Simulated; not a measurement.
**The stack of 2H-WSSe under blue phosphorene, upper layer turned by 180° between two gates**

How do the bands of the stack of 2H-WSSe under blue phosphorene, upper layer turned by 180° follow a displacement field between two gates?

Calculated with an electronic-structure code; plane-wave DFT, PBE-D3(BJ), built-in PAW.

## Step 1: The structure

The cell holds 5 atoms: 1 Se, 1 W, 1 S and 2 P. Cell: a = 3.265 Å, b = 3.265 Å, c = 25.945 Å, α = 90.0°, β = 90.0°, γ = 120.0°. Regions: layer 1: 2H-WSSe, 3 atoms (1 Se, 1 W and 1 S); layer 2: blue phosphorene, 2 atoms (2 P). Vacuum lies along c.

## Step 2: Relaxation

The starting cell is a guess, so the in-plane lattice and the atoms are relaxed first, with the slab cut off from its images along the normal. The program lengthens the vector along the normal by itself, so c and the volume that it reports differ from the typed ones.

input.yaml reads:

```yaml
crystal:
  lattice:
    - [3.265, 0.0, 0.0]
    - [-1.6325, 2.8275729434, 0.0]
    - [0.0, 0.0, 25.9448128084]
  atoms:
    - { symbol: Se, position: [0.3333333333, 0.6666666667, 0.3468901497] }
    - { symbol: W, position: [0.0, 0.0, 0.4205356969] }
    - { symbol: S, position: [0.3333333333, 0.6666666667, 0.4858317114] }
    - { symbol: P, position: [0.6666666667, 0.3333333333, 0.6053160963] }
    - { symbol: P, position: [0.0, 0.0, 0.6531098503] }
  periodic: [true, true, false]
kpoints:
  mp_grid: { grid: [12, 12, 1] }
hamiltonian:
  xc: pbe
  dispersion: d3bj
scf:
  occupations: { method: fermi_dirac, width: 0.05 }
  convergence: { dr2_threshold: 1.0e-09 }
relax:
  f_tol: 0.004
  max_steps: 90
  cell: {}
output:
  write_potential: true
  write_density: true
  volumetric_format: npy
```

Started as:

```console
> dft run input.yaml --threads 4 --pin off --max-ram 6144MiB --backend cpu --events-out ev --progress --plain --runs-dir out
```

Numbers of over 12 decimals in the logs are rounded to 6 here.

The program printed:

```text
Warning: crystal.periodic: the lattice vector that does not repeat stood 0.000° off the slab's normal, 25.945 Å along it as the deck builds it. The run solves the slab on a vector along the normal, 39.690 Å long, with every atom where it was (on the deck's vector they left 18.00 Å outside them, and the widest stretch free of ions among them is 3.10 Å). A fractional position that the run reports is one of the run's ce [...]
Warning: relax.cell: scf.convergence.dr2_threshold = 1e-9 eV is looser than the 1.55271639804e-10 eV advised for a relaxation that steers and ends on the stress (1e-10 eV for each atom of the cell: 5, times the square of relax.cell.stress_2d_tol = 0.05 N/m over 17.9 Å (the atoms' height at the walk's start and 5 Å past either face), 2.786e-2 GPa, over a crystal's default 0.05). What an SCF threshold leaves in a stress goes as its square root, and in the free energy as the threshold itself, and one threshold admits the most on a small cell: [figures from the program's tests cut] Set scf.convergence.dr2_threshold to 1.55271639804e-10 eV or tighter. [rest of the remark cut]
crystal.periodic: the lattice vector that does not repeat stood 0.000° off the slab's normal, 25.945 Å along it as the deck builds it. The run solves the slab on a vector along the normal, 39.690 Å long, with every atom where it was (on the deck's vector they left 18.00 Å outside them, and the widest stretch free of ions among them is 3.10 Å). A fractional position that the run reports is one of the run's cell, which [...]
Engine: dft, aarch64-unknown-linux-gnu
Pseudopotentials: kind: paw
Pseudopotential: Se, paw, valence charge 16, recommended cutoff 420 eV (normal), Se.paw
Pseudopotential: W, paw, valence charge 14, recommended cutoff 420 eV (normal), W.paw
Pseudopotential: S, paw, valence charge 6, recommended cutoff 420 eV (normal), S.paw
Pseudopotential: P, paw, valence charge 5, recommended cutoff 420 eV (normal), P.paw
Functional definition: PBE
  parameter kappa = 0.804
  parameter beta = 0.066725
  exchange = pbe_x(kappa = kappa, mu = beta*pi^2/3)
  correlation = pbe_c(beta = beta)
Crystal: 5 atoms, lattice volume = 366.416 Å³
Basis set: ecut = 420 eV, 7297 PW (Γ), exchange–correlation on 48×48×540 points (8 copies of the dense FFT grid, shifted against one another)
Bands: 28, of which v1, the nominal top of the filled ones, is band 23 counted from 1 (22 counted from 0)
Symmetry: 6 space group operations
Space group: P3m1 (ITA 156), of the structure as read, at distance tolerance 7.2e-5 Å
k-points: 19 of 144 (time reversal used)
Non-local potential: Se, projectors of the file, l = 0: 2, l = 1: 2, l = 2: 3, l = 3: 1
Non-local potential: W, projectors of the file, l = 0: 3, l = 1: 2, l = 2: 2, l = 3: 1
Non-local potential: S, projectors of the file, l = 0: 2, l = 1: 2, l = 2: 2
Non-local potential: P, projectors of the file, l = 0: 2, l = 1: 2, l = 2: 2
PAW form: soft (Blöchl's): semilocal exchange-correlation on the pseudo side does not see the compensation charge
PAW one-centre angular grid: Se, 590 points (default); XC on 64 Gauss nodes
PAW one-centre angular grid: W, 590 points (default); XC on 64 Gauss nodes
PAW one-centre angular grid: S, 110 points (default); XC on 64 Gauss nodes
PAW one-centre angular grid: P, 110 points (default); XC on 64 Gauss nodes
Initial density: superposition of atomic densities (neutral atoms: chi_scale 0, normalization atom), corrected by the library's trained network
Initial wavefunctions: pseudopotential atomic-orbital guess
Functional: x = pbe(κ = 0.804, μ = 0.219515), c = pbe(β = 0.066725)
SCF iter   1: F=—  HF=-18270.394124 eV  |F-HF|=—  |Δ(HF+E_count)|=         —  Δρ=3.05e-3  dr2=3.36e-1  ethr=1.77e-3  ⟨swp⟩=13.6  Hψ=3860  notcnv=0
preconditioner: auto → Resta (q_TF=auto, 1.931 Å⁻¹)  ε∞=2.7  [insulator: Δε(μ)=1.126 eV  Ē_g=7.851 eV  σ=0.050 eV  W_gap=1.00  n_scr=24 (ndim 8)  ℏωp=10.3 eV  f_vac=0.701  D(μ)=0.00/eV (n_scr^D=0)  ε∞_Penn≈2.7  vacuum switching on, ρ_ref=4.5e-3 e/Å³]
SCF iter   2: F=—  HF=-18270.457059 eV  |F-HF|=—  |Δ(HF+E_count)|=   6.29e-2  Δρ=4.98e-3  dr2=1.16e0  ethr=7.30e-4  ⟨swp⟩=3.9  Hψ=1020  notcnv=0  defer=4  recentre
SCF iter   3: F=—  HF=-18270.375744 eV  |F-HF|=—  |Δ(HF+E_count)|=   8.13e-2  Δρ=1.42e-3  dr2=1.02e-2  ethr=7.30e-4  ⟨swp⟩=3.4  Hψ=1099  notcnv=0  defer=3
SCF iter   4: F=—  HF=-18270.379693 eV  |F-HF|=—  |Δ(HF+E_count)|=   3.95e-3  Δρ=8.23e-4  dr2=1.05e-2  ethr=2.22e-5  ⟨swp⟩=3.6  Hψ=1251  notcnv=0  defer=3
SCF iter   5: F=—  HF=-18270.378791 eV  |F-HF|=—  |Δ(HF+E_count)|=   9.02e-4  Δρ=2.25e-4  dr2=1.07e-3  ethr=2.22e-5  ⟨swp⟩=2.2  Hψ=658  notcnv=0  defer=3
SCF iter   6: F=—  HF=-18270.378725 eV  |F-HF|=—  |Δ(HF+E_count)|=   6.54e-5  Δρ=1.14e-4  dr2=1.14e-4  ethr=2.33e-6  ⟨swp⟩=3.0  Hψ=874  notcnv=0  defer=3
SCF iter   7: F=—  HF=-18270.378739 eV  |F-HF|=—  |Δ(HF+E_count)|=   1.40e-5  Δρ=7.52e-5  dr2=1.92e-4  ethr=2.48e-7  ⟨swp⟩=3.0  Hψ=1155  notcnv=0  defer=3
SCF iter   8: F=—  HF=-18270.378717 eV  |F-HF|=—  |Δ(HF+E_count)|=   2.22e-5  Δρ=2.47e-5  dr2=1.61e-5  ethr=2.48e-7  ⟨swp⟩=2.7  Hψ=784  notcnv=0  defer=3
SCF iter   9: F=—  HF=-18270.378706 eV  |F-HF|=—  |Δ(HF+E_count)|=   1.14e-5  Δρ=7.78e-6  dr2=1.25e-6  ethr=3.50e-8  ⟨swp⟩=2.5  Hψ=978  notcnv=0  defer=3
SCF iter  10: F=—  HF=-18270.378620 eV  |F-HF|=—  |Δ(HF+E_count)|=   8.59e-5  Δρ=2.53e-6  dr2=3.96e-8  ethr=2.72e-9  ⟨swp⟩=2.9  Hψ=1091  notcnv=0  defer=3
SCF iter  11: F=—  HF=-18270.378620 eV  |F-HF|=—  |Δ(HF+E_count)|=   1.81e-8  Δρ=9.22e-7  dr2=1.34e-8  ethr=8.62e-11  ⟨swp⟩=3.3  Hψ=1176  notcnv=0  defer=3
SCF iter  12: F=—  HF=-18270.378620 eV  |F-HF|=—  |Δ(HF+E_count)|=   1.19e-9  Δρ=3.15e-7  dr2=5.14e-10  ethr=2.17e-12  ⟨swp⟩=11.7  Hψ=4940  notcnv=0
SCF iter  13: F=-18270.378620 eV  HF=-18270.378620 eV  |F-HF|=1.49e-10  |Δ(HF+E_count)|=  2.36e-10  Δρ=1.00e-7  dr2=1.44e-10  ethr=1.12e-12  ⟨swp⟩=10.1  Hψ=3532  notcnv=0
SCF 1 converged in 13 iterations: F = -18270.378620 eV  dr2 = 1.44e-10
  greatest PAW one-centre occupation: 1.000 electrons in one spin orbital (limit 2), on the Se atom at site 0 (counted from 0), in its partial waves of l = 2
relax step   1: F+E_penalty+E_count = -18270.37861980 eV  Δ(F+E_penalty+E_count) = +0.000e0 eV  max|allowed force component| = 2.741e0 eV/Å  Δτ_max = 0.0000 Å  P = -7.427 N/m  Ω = 366.416 Å³  fix = [c, alpha, beta]  reactions: c -0.000 N/m  (13 SCF iters, accepted)
Crystal: 5 atoms, lattice volume = 362.865 Å³
Basis set: ecut = 420 eV, 7201 PW (Γ), exchange–correlation on 48×48×540 points (8 copies of the dense FFT grid, shifted against one another)
[...]
SCF iter   9: F=—  HF=-18270.941379 eV  |F-HF|=—  |Δ(HF+E_count)|=   3.85e-5  Δρ=2.05e-5  dr2=1.63e-6  ethr=2.67e-8  ⟨swp⟩=2.9  Hψ=1122  notcnv=0  defer=1
SCF iter  10: F=—  HF=-18270.941288 eV  |F-HF|=—  |Δ(HF+E_count)|=   9.13e-5  Δρ=3.31e-6  dr2=3.01e-8  ethr=3.55e-9  ⟨swp⟩=3.5  Hψ=1238  notcnv=0  defer=1
SCF iter  11: F=—  HF=-18270.941288 eV  |F-HF|=—  |Δ(HF+E_count)|=   3.92e-8  Δρ=7.75e-7  dr2=3.33e-9  ethr=6.54e-11  ⟨swp⟩=3.7  Hψ=1211  notcnv=0  defer=1
SCF iter  12: F=—  HF=-18270.941288 eV  |F-HF|=—  |Δ(HF+E_count)|=   3.90e-9  Δρ=3.52e-7  dr2=4.64e-9  ethr=2.17e-12  ⟨swp⟩=13.6  Hψ=4568  notcnv=0
SCF iter  13: F=-18270.941288 eV  HF=-18270.941288 eV  |F-HF|=3.53e-10  |Δ(HF+E_count)|=  3.64e-12  Δρ=1.06e-7  dr2=6.00e-11  ethr=2.17e-12  ⟨swp⟩=9.6  Hψ=3784  notcnv=0
SCF 3 converged in 13 iterations: F = -18270.941288 eV  dr2 = 6.00e-11
relax step   3: F+E_penalty+E_count = -18270.94128816 eV  Δ(F+E_penalty+E_count) = -2.024e-2 eV  max|allowed force component| = 2.328e-1 eV/Å  Δτ_max = 0.1925 Å  P = +0.391 N/m  Ω = 358.299 Å³  energy of the carried Pulay correction = +3.061e-4 eV  fix = [c, alpha, beta]  reactions: c +0.000 N/m  (13 SCF iters, accepted)
[...]
relax step   4: F+E_penalty+E_count = -18270.94425173 eV  Δ(F+E_penalty+E_count) = -2.964e-3 eV  max|allowed force component| = 6.074e-2 eV/Å  Δτ_max = 0.0767 Å  P = -0.158 N/m  Ω = 359.974 Å³  energy of the carried Pulay correction = +2.423e-4 eV  fix = [c, alpha, beta]  reactions: c -0.000 N/m  (11 SCF iters, accepted)
[...]
relax step   5: F+E_penalty+E_count = -18270.94459151 eV  Δ(F+E_penalty+E_count) = -3.398e-4 eV  max|allowed force component| = 2.197e-2 eV/Å  Δτ_max = 0.0198 Å  P = -0.041 N/m  Ω = 359.794 Å³  energy of the carried Pulay correction = +2.492e-4 eV  fix = [c, alpha, beta]  reactions: c -0.000 N/m  (10 SCF iters, accepted)
[...]
relax step   6: F+E_penalty+E_count = -18270.94461644 eV  Δ(F+E_penalty+E_count) = -2.493e-5 eV  max|allowed force component| = 8.407e-3 eV/Å  Δτ_max = 0.0045 Å  P = -0.016 N/m  Ω = 359.733 Å³  energy of the carried Pulay correction = +2.515e-4 eV  fix = [c, alpha, beta]  reactions: c -0.000 N/m  (9 SCF iters, accepted)
[...]
relax step   7: F+E_penalty+E_count = -18270.94461914 eV  Δ(F+E_penalty+E_count) = -2.700e-6 eV  max|allowed force component| = 2.250e-4 eV/Å  Δτ_max = 0.0003 Å  P = -0.005 N/m  Ω = 359.721 Å³  energy of the carried Pulay correction = +2.519e-4 eV  fix = [c, alpha, beta]  reactions: c -0.000 N/m  (6 SCF iters, accepted)
Initial wavefunctions: pseudopotential atomic-orbital guess (no wavefunctions were taken with the density)
iter 1 solved again at ethr=1.26e-7 eV; its pass at ethr=3.10e-3 eV (dr2=5.79e-5 eV) is discarded
SCF iter   1: F=—  HF=-18270.944462 eV  |F-HF|=—  |Δ(HF+E_count)|=         —  Δρ=1.28e-5  dr2=8.27e-8  ethr=1.26e-7  ⟨swp⟩=6.9  Hψ=6948  notcnv=0
preconditioner: auto → Resta (q_TF=auto, 1.937 Å⁻¹)  ε∞=2.5  [insulator: Δε(μ)=1.078 eV  Ē_g=8.390 eV  σ=0.050 eV  W_gap=1.00  n_scr=24 (ndim 8)  ℏωp=10.4 eV  f_vac=0.711  D(μ)=0.00/eV (n_scr^D=0)  ε∞_Penn≈2.5  vacuum switching on, ρ_ref=5.1e-3 e/Å³]
SCF iter   2: F=—  HF=-18270.944355 eV  |F-HF|=—  |Δ(HF+E_count)|=   1.07e-4  Δρ=6.56e-6  dr2=2.49e-8  ethr=1.80e-10  ⟨swp⟩=4.4  Hψ=1558  notcnv=0
SCF iter   3: F=—  HF=-18270.944355 eV  |F-HF|=—  |Δ(HF+E_count)|=   3.43e-8  Δρ=1.70e-6  dr2=5.51e-8  ethr=5.41e-11  ⟨swp⟩=2.9  Hψ=1136  notcnv=0
SCF iter   4: F=—  HF=-18270.944355 eV  |F-HF|=—  |Δ(HF+E_count)|=   3.62e-9  Δρ=7.16e-7  dr2=3.01e-9  ethr=5.41e-11  ⟨swp⟩=2.7  Hψ=799  notcnv=0
SCF iter   5: F=-18270.944355 eV  HF=-18270.944355 eV  |F-HF|=1.31e-10  |Δ(HF+E_count)|=  2.91e-10  Δρ=3.26e-7  dr2=4.59e-10  ethr=2.17e-12  ⟨swp⟩=17.1  Hψ=5072  notcnv=0
SCF 8 converged in 5 iterations: F = -18270.944355 eV  dr2 = 4.59e-10
relax step   8: F+E_penalty+E_count = -18270.94435504 eV  Δ(F+E_penalty+E_count) = +2.641e-4 eV  max|allowed force component| = 1.646e-4 eV/Å  Δτ_max = 0.0000 Å  P = -0.005 N/m  Ω = 359.721 Å³  fix = [c, alpha, beta]  reactions: c -0.000 N/m  stress off target by 5.36e-3 N/m on what of the cell is left free  SCF on the basis re-selected at this cell (its energy is not comparable with the rows above)  (5 SCF iters)
basis re-selected at this cell: Δ(F+E_penalty+E_count) = +2.641e-4 eV, ΔP = -0.000 N/m vs the last step (what re-selecting the basis moved, of the pressure what is left beyond the Pulay correction that the steps carried, after the strain that the cell walked since its last selection, with what the two solves' SCF thresholds leave and, on support functions, any second-order correction that the steps lacked; it is no m [...]
WARN: The output density's exchange-correlation potential varies sharply where the density is thin. Do not read a vacuum level from v_tot or v_xc, or from such a field of the output density. On a cell that repeats whose density bears no net charge and no dipole along the vacuum's axis use v_es (v_loc + v_h of the components); under efield.dipole_correction with no amplitude use v_es + v_field, which holds any externa [...]
SCF converged after 5 iterations
Free energy (F): -18270.944355 eV
Harris-Foulkes:  -18270.944355 eV  (|F-HF|=1.31e-10)
Internal energy: -18270.944354 eV  (E = F + TS)
E sigma→0 (E₀):  -18270.944354 eV
Entropy (-TS):   -0.000001 eV (-0.000 meV/atom)
Fermi energy:    -4.447055 eV
--- Per-component energies (eV) ---
  E_band       = -1252.972439
  E_kinetic    = 817.617908
  E_local      = -151728.006641  (includes V_loc(G=0)·N_el)
  E_nonlocal   = -498.183649
  E_hartree    = 75314.305083
  E_xc         = -591.629090
  E_vxc        = -546.473850  (∫ρ·V_xc dr)
  E_paw        = -12212.995723  (= ΣΔE_a)
  E_vpaw       = 73.465701  (= ΣTr[D̂ρ^β])
  E_aug_tail   = -0.000664  (compensation charges beyond the density's cutoff)
  E_ewald      = 70629.636079
  E_disp       = -1.687657  (pairwise vdW)
  E_smearing   = -0.000001  (= −TS)
  E_closure    = -0.000000  (closes the sum)
  Σ components = -18270.944355   (vs F -18270.944355, Δ=0.00e0)
--- Forces (eV/Å), atoms counted from 1 ---
  atom   1  Se    -0.00000000    -0.00000000     0.00015207
  atom   2  W      0.00000000     0.00000000    -0.00006580
  atom   3  S      0.00000000     0.00000000    -0.00016419
  atom   4  P     -0.00000000    -0.00000000     0.00008299
  atom   5  P      0.00000000     0.00000000    -0.00000294
  max |Σ_I F_I| component: 2.12e-6 eV/Å
--- 2D stress c σ (N/m, compression-positive) ---
       -0.005356       0.000000      -0.000000
        0.000000      -0.005356       0.000000
       -0.000000       0.000000      -0.000000
  P = ½ c Tr σ = -0.0054 N/m
--- Band table (eV; the first three rows and the last of 19) ---
  k-point 0: bands = [... 19 lower, -6.3696, -5.8278, -5.8278, -4.9522, -2.4807, -2.4807, -2.2112, -2.2112, ... 1 higher]
  k-point 1: bands = [... 19 lower, -6.7103, -6.3067, -6.0913, -5.0393, -2.6361, -2.5293, -2.4201, -2.1969, ... 1 higher]
  k-point 2: bands = [... 19 lower, -6.9134, -6.6549, -6.2228, -5.3586, -3.1511, -2.7782, -2.6541, -2.4919, ... 1 higher]
  k-point 18: bands = [... 19 lower, -7.8162, -7.6556, -7.5922, -5.3900, -3.7364, -3.6469, -2.3464, -1.5776, ... 1 higher]
  the weakly bound empty levels are not read free of the cell's end (no_gap_told)
--- Relaxed structure (7 steps of the walk, 7 accepted, 1 SCFs on fresh bases) ---
  F+E_penalty+E_count = -18270.94435504 eV   max|allowed force component| = 1.646e-4 eV/Å   (the final SCF, on the basis selected at the relaxed cell)
  cell:  # Å, volume = 359.7213 Å³
    - [3.235037, 0.0, 0]
    - [-1.617518, 2.801624, 0]
    - [0, 0, 39.689626]
  atoms:
    - { symbol: Se, position: [0.333333, 0.666667, 0.233795] }
    - { symbol: W, position: [-1.1571928364012227e-17, -3.330669073907782e-17, 0.276974] }
    - { symbol: S, position: [0.333333, 0.666667, 0.315642] }
    - { symbol: P, position: [0.666667, 0.333333, 0.392026] }
    - { symbol: P, position: [-2.026163292844652e-17, -3.330669073907781e-17, 0.423430] }
```

Run time: 48 s. Hardware: 4 threads of Arm Neoverse V2, shared host; peak memory 0.75 GiB.

Step by step:

| step | energy less that of the first step (eV) | largest force component (eV/Å) | volume (Å³) |
| --- | --- | --- | --- |
| 1 | 0.0000 | 2.7414 | 366.42 |
| 2 | -0.5424 | 0.8701 | 362.87 |
| 3 | -0.5627 | 0.2328 | 358.30 |
| 4 | -0.5656 | 0.0607 | 359.97 |
| 5 | -0.5660 | 0.0220 | 359.79 |
| 6 | -0.5660 | 0.0084 | 359.73 |
| 7 | -0.5660 | 0.0002 | 359.72 |
| 8* | -0.5657 | 0.0002 | 359.72 |

Relaxation steps marked * repeat the geometry before them on a plane-wave basis chosen anew for their cell, so energy and pressure can jump there.

The run keeps the 6 symmetry operations that it works with, so distortions that break them were not tested.

| cell as run | before | after | change |
| --- | --- | --- | --- |
| a (Å) | 3.265 | 3.235 | -0.9 % |
| b (Å) | 3.265 | 3.235 | -0.9 % |

The atoms that moved most (Å, along periodic axes as changes of fractional coordinates times the final cell, across vacuum about the mean position):

| atom | dx | dy | dz | length |
| --- | --- | --- | --- | --- |
| Se1 | 0.000 | 0.000 | 0.279 | 0.279 |
| P4 | 0.000 | 0.000 | -0.145 | 0.145 |
| P5 | 0.000 | 0.000 | -0.139 | 0.139 |
| W2 | 0.000 | 0.000 | 0.082 | 0.082 |
| S3 | 0.000 | 0.000 | -0.077 | 0.077 |

Final coordinates:

```cif
data_structure
_symmetry_space_group_name_H-M 'P 1'
_symmetry_Int_Tables_number 1
_cell_length_a 3.2350
_cell_length_b 3.2350
_cell_length_c 39.6896
_cell_angle_alpha 90.000
_cell_angle_beta 90.000
_cell_angle_gamma 120.000
_cell_volume 359.72
loop_
_atom_site_label
_atom_site_type_symbol
_atom_site_fract_x
_atom_site_fract_y
_atom_site_fract_z
_atom_site_occupancy
Se1 Se 0.33333 0.66667 0.23380 1
W2 W 0.00000 0.00000 0.27697 1
S3 S 0.33333 0.66667 0.31564 1
P4 P 0.66667 0.33333 0.39203 1
P5 P 0.00000 0.00000 0.42343 1
```

The lattice constant a goes from 3.265 to 3.235 Å.

(Part 1 of 3 ends here.)

[Logs are printed without paths, hosts, clocks, repeated set-up lines and the standing remarks that a program may print on its own settings, such as how far it seeks lower states.]

[Hosts, paths, dates, database ids (printed as entryN), source tags and the programs' standing remarks are cut or masked in the printed files.]

[Maps of the electrostatic potential energy from the program leave out the sawtooth potential of an applied field or a dipole correction, so their vacuum need not be flat; planar profiles and work functions include it.]
